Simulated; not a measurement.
Records of electronic-structure calculations.

```xyz
29
Lattice="2.773 0.000 0.000 -1.387 2.402 0.000 0.000 0.000 84.652" Properties=species:S:1:pos:R:3 subject="Pt(111) / 4.5 Å / 7 layers Ag(111) / 5.5 Å / Pt(111) under bias" method="plane-wave DFT, PBE, PAW files; density and current solved under bias between two reservoirs (Landauer), atoms on ideal sites" program="unnamed code" settings_of_one_run="cutoff 420 eV, 8×8×1 k-mesh, Fermi-Dirac occupations, smearing width 0.1 eV, lead face Pt(111), film Ag(111), film layers 7, gap left 4.5 Å, gap right 5.5 Å" cost="2 runs, 20 min in all on 4 threads of Intel Xeon Platinum 8259CL at 2.50GHz (Skylake/Cascade Lake), shared host (the runs of this entry)" notes="The program’s warnings: xc potential rough in thin density. On every other k-point the current without the probe differs by up to 17 % (at 0.5 V), so the mesh isn’t converged. Spin-orbit coupling is left out, which matters for Pt." conductance_at_0_v_with_the_probe="1.9e13 S/m²" current_density_at_0p5_v_with_the_probe="1.16e13 A/m²" voltage_drop_at_0p5_v_with_the_probe="0.497 V"
Pt    0.000    0.000    7.000
Pt    0.000    1.601    9.264
Pt    1.387    0.801   11.529
Pt    0.000    0.000   13.793
Pt    0.000    1.601   16.057
Pt    1.387    0.801   18.321
Pt    0.000    0.000   20.586
Pt    0.000    1.601   22.850
Pt    1.387    0.801   25.114
Pt    0.000    0.000   27.378
Pt    0.000    1.601   29.643
Ag    1.387    0.801   34.143
Ag    0.000    0.000   36.704
Ag    0.000    1.601   39.265
Ag    1.387    0.801   41.826
Ag    0.000    0.000   44.387
Ag    0.000    1.601   46.948
Ag    1.387    0.801   49.509
Pt    0.000    0.000   55.009
Pt    0.000    1.601   57.273
Pt    1.387    0.801   59.538
Pt    0.000    0.000   61.802
Pt    0.000    1.601   64.066
Pt    1.387    0.801   66.330
Pt    0.000    0.000   68.595
Pt    0.000    1.601   70.859
Pt    1.387    0.801   73.123
Pt    0.000    0.000   75.387
Pt    0.000    1.601   77.652
```

[Logs are printed without paths, hosts, clocks, repeated set-up lines and the standing remarks that a program may print on its own settings, such as how far it seeks lower states.]

[Hosts, paths, dates, database ids (printed as entryN), source tags and the programs' standing remarks are cut or masked in the printed files.]
